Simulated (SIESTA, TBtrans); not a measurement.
# Transport through 1 layer of MgO(001) between Fe (100) leads (relaxed at zero bias, lead layers held)

Aim: how much does the transmission of 1 layer of MgO(001) between Fe (100) leads (relaxed at zero bias, lead layers held) hang on the level of theory, and what does each level cost? The current runs along the third cell vector; the first and last atoms are layers of the leads.

Method: PBE, numerical atomic orbitals (DZP), PseudoDojo norm-conserving files converted to PSML; other levels are named step by step, in the first sound run; inputs show where later runs differ, in SIESTA 5.4.2 and TBtrans 5.4.2.

## Step 1: The structure

The cell holds 19 atoms: 17 Fe, 1 O and 1 Mg. Cell: a = 2.866 Å, b = 2.866 Å, c = 27.228 Å, α = 90.0°, β = 90.0°, γ = 90.0°. Regions: left electrode layer, 6 atoms (6 Fe); scattering region, 7 atoms (5 Fe, 1 O and 1 Mg); right electrode layer, 6 atoms (6 Fe). The structure's axis is c.

## Step 2: Relaxing the channel

The cell was put together by a script, and a conductance hangs on how the channel binds, so the channel relaxes first, in a cell of fixed length. The input lists the atoms that are held; the electrode layers are among them, since they must match the electrode run.

RELAX.fdf reads:

```
SystemLabel RELAX
NumberOfAtoms 19
NumberOfSpecies 3
%block ChemicalSpeciesLabel
  1 26 Fe
  2 8 O
  3 12 Mg
%endblock ChemicalSpeciesLabel
LatticeConstant 1.0 Ang
%block LatticeVectors
  2.866000 0.000000 0.000000
  0.000000 2.866000 0.000000
  0.000000 0.000000 27.228000
%endblock LatticeVectors
AtomicCoordinatesFormat Ang
%block AtomicCoordinatesAndAtomicSpecies
  0.000000 0.000000 0.716500 1
  1.433000 1.433000 2.149500 1
  0.000000 0.000000 3.582500 1
  1.433000 1.433000 5.015500 1
  0.000000 0.000000 6.448500 1
  1.433000 1.433000 7.881500 1
  0.000000 0.000000 9.314500 1
  1.433000 1.433000 10.747500 1
  1.433000 1.433000 12.897500 2
  0.000000 0.000000 12.897500 3
  1.433000 1.433000 15.047500 1
  0.000000 0.000000 16.480500 1
  1.433000 1.433000 17.913500 1
  0.000000 0.000000 19.346500 1
  1.433000 1.433000 20.779500 1
  0.000000 0.000000 22.212500 1
  1.433000 1.433000 23.645500 1
  0.000000 0.000000 25.078500 1
  1.433000 1.433000 26.511500 1
%endblock AtomicCoordinatesAndAtomicSpecies
%block DM.InitSpin
  1 2.60
  2 2.60
  3 2.60
  4 2.60
  5 2.60
  6 2.60
  7 2.60
  8 2.60
  11 2.60
  12 2.60
  13 2.60
  14 2.60
  15 2.60
  16 2.60
  17 2.60
  18 2.60
  19 2.60
%endblock DM.InitSpin
XC.Functional GGA
XC.Authors PBE
PAO.BasisSize DZP
PAO.EnergyShift 0.01 Ry
PAO.SplitNorm 0.15
Mesh.Cutoff 200 Ry
ElectronicTemperature 1200 K
Spin polarized
MaxSCFIterations 100
SCF.MustConverge false
SCF.DM.Tolerance 0.001
SCF.H.Tolerance 0.01 eV
SCF.Mixer.Method Pulay
SCF.Mixer.Weight 0.1
SCF.Mixer.History 8
WriteMullikenPop 1
%block kgrid.MonkhorstPack
  4 0 0 0.0
  0 4 0 0.0
  0 0 1 0.0
%endblock kgrid.MonkhorstPack
Diag.ParallelOverK true
MD.TypeOfRun Broyden
MD.Steps 14
MD.MaxForceTol 0.1 eV/Ang
MD.MaxDispl 0.15 Ang
Geometry.Must.Converge false
WriteForces true
WriteMDXmol true
%block Geometry.Constraints
  atom [1 -- 6]
  atom [14 -- 19]
%endblock Geometry.Constraints
```

On the command line:

```sh
> OMP_NUM_THREADS=1 mpirun -n 4 siesta RELAX.fdf > relax.out
```

The program printed:

```text
[set-up: chosen lines alone; mixer, timer, moment and ruler lines and repeats of a warning are left out throughout]
                           *  WELCOME TO SIESTA  *
reinit: Reading from file RELAX.fdf
reinit: System Label: RELAX
Semicore shell(s) with  8 electrons included in the valence for Fe
Semicore shell(s) with  8 electrons included in the valence for Mg
%block PAO.Basis                 # Define Basis set
# WARNING: This information might be incomplete!
Fe                    5                    # Species label, number of l-shells
 n=3   0   1                         # n, l, Nzeta
   2.379
   1.000
 n=4   0   2                         # n, l, Nzeta
   6.575      4.796
   1.000      1.000
 n=3   1   1                         # n, l, Nzeta
   2.635
   1.000
 n=4   1   1                         # n, l, Nzeta
   6.575
   1.000
 n=3   2   2                         # n, l, Nzeta
   4.098      2.575
   1.000      1.000
O                     2                    # Species label, number of l-shells
 n=2   0   2                         # n, l, Nzeta
   3.532      2.299
   1.000      1.000
 n=2   1   2 P   1                   # n, l, Nzeta, Polarization, NzetaPol
   4.300      2.782
   1.000      1.000
Mg                    4                    # Species label, number of l-shells
 n=2   0   1                         # n, l, Nzeta
   2.332
   1.000
 n=3   0   2                         # n, l, Nzeta
   7.124      5.248
   1.000      1.000
 n=2   1   1                         # n, l, Nzeta
   2.593
   1.000
 n=3   1   1                         # n, l, Nzeta
   7.124
   1.000
%endblock PAO.Basis
siesta: System type = bulk
initatomlists: Number of atoms, orbitals, and projectors:     19   345   327
redata: Spin configuration                          = collinear
redata: Mesh Cutoff                                 =   200.0000 Ry
redata: Max. number of SCF Iter                     =      100
Total number of electrons:   288.000000
siesta: k-grid: Number of k-points = 11
  [ 1 -- 6 ]
  [ 14 -- 19 ]
                        Begin Broyden opt. move =      0
Attempting to read DM from file... Failed...
InitMesh: MESH = 30 x 30 x 240 = 216000
InitMesh: Mesh cutoff (required, used) =   200.000   214.730 Ry
[...]
iscf     Eharris(eV)        E_KS(eV)     FreeEng(eV)     dDmax    Ef(eV) dHmax(eV)
   scf:    1   -59790.389078   -59966.497884   -59967.253753  0.646020 -2.169188 31.508159
   scf:    2   -48978.873545   -56394.128110   -56395.131554  0.644873 -2.554924502.287612
   scf:    3   -60634.221216   -59919.334112   -59920.068365  0.466251 -2.943224 74.607081
   scf:    4   -59975.855334   -59959.822203   -59960.592011  0.124659 -2.993228 60.153726
   scf:    5   -59835.886375   -59984.227168   -59984.863182  0.312088 -4.219572 57.337555
   scf:    6   -60000.844126   -59994.921259   -59995.594482  0.052962 -4.243863 49.916670
   scf:    7   -60031.918087   -60024.919030   -60025.641886  0.106057 -4.282200 16.171207
   scf:    8   -60022.302600   -60026.126482   -60026.851445  0.023158 -4.287097 12.764703
   scf:    9   -60019.521853   -60026.261705   -60026.988673  0.042059 -4.324316 12.405831
   scf:   10   -60019.856959   -60026.964840   -60027.665265  0.084916 -4.334498 12.567315
   scf:   11   -60029.168185   -60028.445290   -60029.147981  0.028159 -4.343485  6.913658
   scf:   12   -60028.716869   -60028.819512   -60029.528398  0.019604 -4.328933  1.433801
[... 220 or more further cycles, with the geometry moves between them ...]
   scf:    5   -60029.110945   -60029.109780   -60029.780195  0.004225 -4.348876  0.472324
   scf:    6   -60029.094621   -60029.107350   -60029.777022  0.002501 -4.349018  0.658603
   scf:    7   -60029.109819   -60029.111969   -60029.781882  0.001756 -4.348989  0.232758
   scf:    8   -60029.112633   -60029.112323   -60029.782338  0.000196 -4.348983  0.187726
   scf:    9   -60029.113373   -60029.113040   -60029.783283  0.000506 -4.348967  0.082182
   scf:   10   -60029.112898   -60029.113057   -60029.783505  0.000363 -4.348955  0.026401
   scf:   11   -60029.113115   -60029.113091   -60029.783509  0.000086 -4.348968  0.022399
   scf:   12   -60029.113092   -60029.113095   -60029.783515  0.000088 -4.348971  0.014103
   scf:   13   -60029.113083   -60029.113090   -60029.783517  0.000059 -4.348979  0.012306
   scf:   14   -60029.113126   -60029.113111   -60029.783514  0.000104 -4.348984  0.024056
   scf:   15   -60029.113071   -60029.113101   -60029.783512  0.000222 -4.349001  0.022894
   scf:   16   -60029.113146   -60029.113129   -60029.783520  0.000150 -4.349000  0.008542
SCF Convergence by DM+H criterion
max |DM_out - DM_in|         :     0.0001502017
max |H_out - H_in|      (eV) :     0.0085415322
SCF cycle converged after 16 iterations
[...]
siesta: E_KS(eV) =           -60029.1131
[...]
Max    0.098153    constrained
[...]
outcoor: Relaxed atomic coordinates (Ang):
[...]
siesta: Final energy (eV):
siesta:  Band Struct. =  -10385.431764
siesta:       Kinetic =   27906.136805
siesta:       Hartree =   20469.730725
siesta:         Edftu =       0.000000
siesta:       Eso     =       0.000000
siesta:    Ext. field =       0.000000
siesta:         Exch. =   -8097.615261
siesta:         Corr. =    -463.724599
siesta:     Bulk bias =       0.000000
siesta:   Exch.-corr. =   -8561.339860
siesta:  Ion-electron =  -70558.198586
siesta:       Ion-ion =  -29285.442212
siesta:       Ekinion =       0.000000
siesta: D3 dispersion =       0.000000
siesta:         Total =  -60029.113129
siesta:         Fermi =      -4.349000
siesta: Atomic forces (eV/Ang):
siesta:      1    0.000000   -0.000000   -0.010079
siesta:      2    0.000000   -0.000000    0.016568
siesta:      3    0.000000    0.000000   -0.016913
siesta:      4   -0.000000   -0.000000    0.031727
siesta:      5    0.000000    0.000000   -0.167741
siesta:      6   -0.000000   -0.000000   -0.140631
siesta:      7    0.000002    0.000002   -0.079954
siesta:      8   -0.000001   -0.000002    0.055918
siesta:      9    0.000000    0.000000   -0.013454
siesta:     10   -0.000000   -0.000002   -0.032003
siesta:     11    0.000003    0.000001    0.036608
siesta:     12   -0.000004   -0.000000    0.098153
siesta:     13   -0.000000   -0.000000   -0.047343
siesta:     14   -0.000000    0.000000    0.337780
siesta:     15    0.000000    0.000000   -0.011594
siesta:     16   -0.000000    0.000000   -0.033928
siesta:     17    0.000000   -0.000000   -0.006622
siesta:     18    0.000000    0.000000    0.011859
siesta:     19   -0.000000    0.000000   -0.002830
siesta: ----------------------------------------
siesta:    Tot   -0.000000   -0.000002    0.025521
[...]
WARNING: BASIS_ENTHALPY and BASIS_HARRIS_ENTHALPY files are deprecated. They will be removed in future releases.
[...]
Mulliken Atomic Populations:
Atom #   charge [q] valence [e]      Sz [e]  Species
     1     0.000281   15.999719    2.317540  Fe
     2    -0.001230   16.001230    2.312588  Fe
     3     0.000660   15.999340    2.315782  Fe
     4    -0.001058   16.001058    2.305430  Fe
     5    -0.007075   16.007075    2.324628  Fe
     6     0.028347   15.971653    2.469963  Fe
     7    -0.106431   16.106431    2.403707  Fe
     8     0.130651   15.869349    2.973333  Fe
     9    -0.808130    6.808130    0.052257  O
    10     0.724796    9.275204   -0.104519  Mg
    11     0.115520   15.884480    2.956912  Fe
    12    -0.091134   16.091134    2.406364  Fe
    13     0.024522   15.975478    2.452058  Fe
    14    -0.011543   16.011543    2.288254  Fe
    15     0.002078   15.997922    2.307288  Fe
    16    -0.000395   16.000395    2.314506  Fe
    17     0.000618   15.999382    2.316754  Fe
    18    -0.000643   16.000643    2.318616  Fe
    19     0.000166   15.999834    2.312781  Fe
-------------------------------------------
 Total    -0.000000               41.044241
[...]
Job completed
Job completed
```

It took 11 min on 4 MPI ranks of Arm Neoverse V1, shared host; peak memory 1 GiB.

Step by step:

```tsv
step	energy less that of the first step (eV)
1	0.0000
2	-0.0335
3	-0.0802
4	-0.0945
5	-0.0936
6	-0.0983
7	-0.0989
8	-0.0971
9	-0.0983
10	-0.0957
11	-0.0949
12	-0.0975
```

The atoms that moved most (Å):

```tsv
atom	dx	dy	dz	length
Fe11	0.000	0.000	0.107	0.107
Fe8	0.000	0.000	-0.086	0.086
Mg10	0.000	0.000	0.032	0.032
Fe13	0.000	0.000	0.025	0.025
Fe12	0.000	0.000	0.013	0.013
O9	0.000	0.000	-0.008	0.008
```

Final coordinates:

```xyz
19
Lattice="2.8660 0.0000 0.0000 0.0000 2.8660 0.0000 0.0000 0.0000 27.2280" Properties=species:S:1:pos:R:3 pbc="T T T"
Fe    0.0000    0.0000    0.7165
Fe    1.4330    1.4330    2.1495
Fe    0.0000    0.0000    3.5825
Fe    1.4330    1.4330    5.0155
Fe    0.0000    0.0000    6.4485
Fe    1.4330    1.4330    7.8815
Fe    0.0000    0.0000    9.3192
Fe    1.4330    1.4330   10.6616
O     1.4330    1.4330   12.8896
Mg    0.0000    0.0000   12.9290
Fe    1.4330    1.4330   15.1543
Fe    0.0000    0.0000   16.4932
Fe    1.4330    1.4330   17.9380
Fe    0.0000    0.0000   19.3465
Fe    1.4330    1.4330   20.7795
Fe    0.0000    0.0000   22.2125
Fe    1.4330    1.4330   23.6455
Fe    0.0000    0.0000   25.0785
Fe    1.4330    1.4330   26.5115
```

Numbers from this step:

```yaml
free_energy: -60029.7835 eV
fermi_energy: -4.349 eV
orbitals: 345
largest_force_component_on_a_free_atom: 0.09815 eV/Å
geometry_steps: 13
```

Mulliken moment by atom:

```tsv
atom	Mulliken moment (μB)
Fe1	2.32
Fe2	2.31
Fe3	2.32
Fe4	2.31
Fe5	2.33
Fe6	2.47
Fe7	2.40
Fe8	2.97
O9	0.05
Mg10	-0.10
Fe11	2.96
Fe12	2.41
Fe13	2.45
Fe14	2.29
Fe15	2.31
Fe16	2.31
Fe17	2.32
Fe18	2.32
Fe19	2.31
```

The path lists 12 of the run's 13 geometries; the energy of the last one is missing from the table. From the first geometry to the last the energy changes by -0.0985 eV.

## Step 3: The electrode

This step: PBE, numerical atomic orbitals (DZP), PseudoDojo norm-conserving files converted to PSML; periodic bulk run (SIESTA 5.4.2).

System of this step: principal layer of the lead. The cell holds 6 atoms: 6 Fe. Cell: a = 2.866 Å, b = 2.866 Å, c = 8.598 Å, α = 90.0°, β = 90.0°, γ = 90.0°. The structure's axis is c.

First the electrode alone: a periodic run of one principal layer, saved for the self-energies. Its Fermi level is the reference for all that follows.

ELEC.fdf reads:

```
SystemLabel ELEC
NumberOfAtoms 6
NumberOfSpecies 3
%block ChemicalSpeciesLabel
  1 26 Fe
  2 8 O
  3 12 Mg
%endblock ChemicalSpeciesLabel
LatticeConstant 1.0 Ang
%block LatticeVectors
  2.866000 0.000000 0.000000
  0.000000 2.866000 0.000000
  0.000000 0.000000 8.598000
%endblock LatticeVectors
AtomicCoordinatesFormat Ang
%block AtomicCoordinatesAndAtomicSpecies
  0.000000 0.000000 0.716500 1
  1.433000 1.433000 2.149500 1
  0.000000 0.000000 3.582500 1
  1.433000 1.433000 5.015500 1
  0.000000 0.000000 6.448500 1
  1.433000 1.433000 7.881500 1
%endblock AtomicCoordinatesAndAtomicSpecies
%block DM.InitSpin
  1 2.60
  2 2.60
  3 2.60
  4 2.60
  5 2.60
  6 2.60
%endblock DM.InitSpin
XC.Functional GGA
XC.Authors PBE
PAO.BasisSize DZP
PAO.EnergyShift 0.01 Ry
PAO.SplitNorm 0.15
Mesh.Cutoff 300 Ry
ElectronicTemperature 300 K
Spin polarized
MaxSCFIterations 200
SCF.MustConverge true
SCF.DM.Tolerance 0.0001
SCF.H.Tolerance 0.001 eV
SCF.Mixer.Method Pulay
SCF.Mixer.Weight 0.05
SCF.Mixer.History 10
WriteMullikenPop 1
%block kgrid.MonkhorstPack
  10 0 0 0.0
  0 10 0 0.0
  0 0 12 0.0
%endblock kgrid.MonkhorstPack
Diag.ParallelOverK true
TS.HS.Save true
TS.DE.Save true
```

On the command line:

```sh
> OMP_NUM_THREADS=1 mpirun -n 4 siesta ELEC.fdf > periodic.lead.out
```

The program printed:

```text
[set-up: chosen lines alone; mixer, timer, moment and ruler lines and repeats of a warning are left out throughout]
                           *  WELCOME TO SIESTA  *
reinit: Reading from file ELEC.fdf
reinit: System Label: ELEC
Semicore shell(s) with  8 electrons included in the valence for Fe
Semicore shell(s) with  8 electrons included in the valence for Mg
%block PAO.Basis                 # Define Basis set
# WARNING: This information might be incomplete!
Fe                    5                    # Species label, number of l-shells
 n=3   0   1                         # n, l, Nzeta
   2.379
   1.000
 n=4   0   2                         # n, l, Nzeta
   6.575      4.796
   1.000      1.000
 n=3   1   1                         # n, l, Nzeta
   2.635
   1.000
 n=4   1   1                         # n, l, Nzeta
   6.575
   1.000
 n=3   2   2                         # n, l, Nzeta
   4.098      2.575
   1.000      1.000
O                     2                    # Species label, number of l-shells
 n=2   0   2                         # n, l, Nzeta
   3.532      2.299
   1.000      1.000
 n=2   1   2 P   1                   # n, l, Nzeta, Polarization, NzetaPol
   4.300      2.782
   1.000      1.000
Mg                    4                    # Species label, number of l-shells
 n=2   0   1                         # n, l, Nzeta
   2.332
   1.000
 n=3   0   2                         # n, l, Nzeta
   7.124      5.248
   1.000      1.000
 n=2   1   1                         # n, l, Nzeta
   2.593
   1.000
 n=3   1   1                         # n, l, Nzeta
   7.124
   1.000
%endblock PAO.Basis
siesta: System type = bulk
initatomlists: Number of atoms, orbitals, and projectors:      6   114   108
redata: Spin configuration                          = collinear
redata: Mesh Cutoff                                 =   300.0000 Ry
redata: Max. number of SCF Iter                     =      200
Total number of electrons:    96.000000
siesta: k-grid: Number of k-points = 660
Attempting to read DM from file... Failed...
InitMesh: MESH = 30 x 30 x 90 = 81000
InitMesh: Mesh cutoff (required, used) =   300.000   302.825 Ry
[...]
iscf     Eharris(eV)        E_KS(eV)     FreeEng(eV)     dDmax    Ef(eV) dHmax(eV)
   scf:    1   -20384.439276   -20439.300187   -20439.312542  0.503140 -2.229971 11.610134
   scf:    2   -20448.750125   -20444.147119   -20444.159632  0.052121 -2.601901  9.963313
   scf:    3   -20460.301363   -20457.671010   -20457.684795  0.238227 -4.824219  0.801368
   scf:    4   -20457.509222   -20457.707218   -20457.721883  0.027337 -4.545935  0.883106
   scf:    5   -20457.963478   -20457.827709   -20457.842442  0.042380 -4.647630  0.318822
   scf:    6   -20457.861639   -20457.850299   -20457.864576  0.012414 -4.702150  0.055237
   scf:    7   -20457.850331   -20457.850341   -20457.864678  0.005754 -4.699679  0.095560
   scf:    8   -20457.852813   -20457.852244   -20457.866356  0.002879 -4.721017  0.009526
   scf:    9   -20457.852240   -20457.852243   -20457.866347  0.000133 -4.721020  0.012301
   scf:   10   -20457.852248   -20457.852246   -20457.866355  0.000069 -4.720257  0.008925
   scf:   11   -20457.852228   -20457.852238   -20457.866336  0.000127 -4.721293  0.014539
   scf:   12   -20457.852218   -20457.852240   -20457.866365  0.000355 -4.717831  0.001403
mix: Pulay -- inversion failed, > SVD [rank/size] 7 / 9
   scf:   13   -20457.852245   -20457.852243   -20457.866366  0.000043 -4.718296  0.000627
SCF Convergence by DM+H criterion
max |DM_out - DM_in|         :     0.0000426750
max |H_out - H_in|      (eV) :     0.0006269753
SCF cycle converged after 13 iterations
[...]
siesta: E_KS(eV) =           -20457.8522
[...]
Max    0.000000    constrained
[...]
siesta: Final energy (eV):
siesta:  Band Struct. =   -3488.496891
siesta:       Kinetic =    9406.327600
siesta:       Hartree =    5103.891426
siesta:         Edftu =       0.000000
siesta:       Eso     =       0.000000
siesta:    Ext. field =       0.000000
siesta:         Exch. =   -2746.006123
siesta:         Corr. =    -157.134957
siesta:     Bulk bias =       0.000000
siesta:   Exch.-corr. =   -2903.141080
siesta:  Ion-electron =  -20188.304039
siesta:       Ion-ion =  -11876.626150
siesta:       Ekinion =       0.000000
siesta: D3 dispersion =       0.000000
siesta:         Total =  -20457.852243
siesta:         Fermi =      -4.718296
[...]
WARNING: BASIS_ENTHALPY and BASIS_HARRIS_ENTHALPY files are deprecated. They will be removed in future releases.
[...]
Mulliken Atomic Populations:
Atom #   charge [q] valence [e]      Sz [e]  Species
     1     0.000000   16.000000    2.310382  Fe
     2     0.000000   16.000000    2.310382  Fe
     3     0.000000   16.000000    2.310382  Fe
     4    -0.000000   16.000000    2.310382  Fe
     5    -0.000000   16.000000    2.310382  Fe
     6    -0.000000   16.000000    2.310382  Fe
-------------------------------------------
 Total     0.000000               13.862290
[...]
Job completed
Job completed
```

Run time: 60 s. Hardware: 4 MPI ranks; peak memory 0.77 GiB.

Numbers from this step:

```yaml
free_energy: -20457.8664 eV
fermi_energy: -4.718 eV
orbitals: 114
largest_coupling_past_the_next_principal_layer: 0 eV
```

Mulliken moment by atom:

```tsv
atom	Mulliken moment (μB)
Fe1	2.31
Fe2	2.31
Fe3	2.31
Fe4	2.31
Fe5	2.31
Fe6	2.31
```

SIESTA lists orbital radii in bohr. The longest on the lead's atoms, 6.58 bohr, is 3.48 Å, so two such orbitals overlap up to 6.96 Å; the nearest atoms of layers two apart are 10.23 Å apart. The projectors of the pseudopotentials let the Hamiltonian reach a little farther than the overlap.

A principal layer may touch only the next one. The stored Hamiltonian has no element past the next layer.

(Part 1 of 3 ends here.)

[Logs are printed without paths, hosts, clocks, repeated set-up lines and the standing remarks that a program may print on its own settings, such as how far it seeks lower states.]

[Hosts, paths, dates, database ids (printed as entryN), source tags and the programs' standing remarks are cut or masked in the printed files.]

[The hand estimate by Mott's formula is printed only where it lies within 25 % of the full integral.]
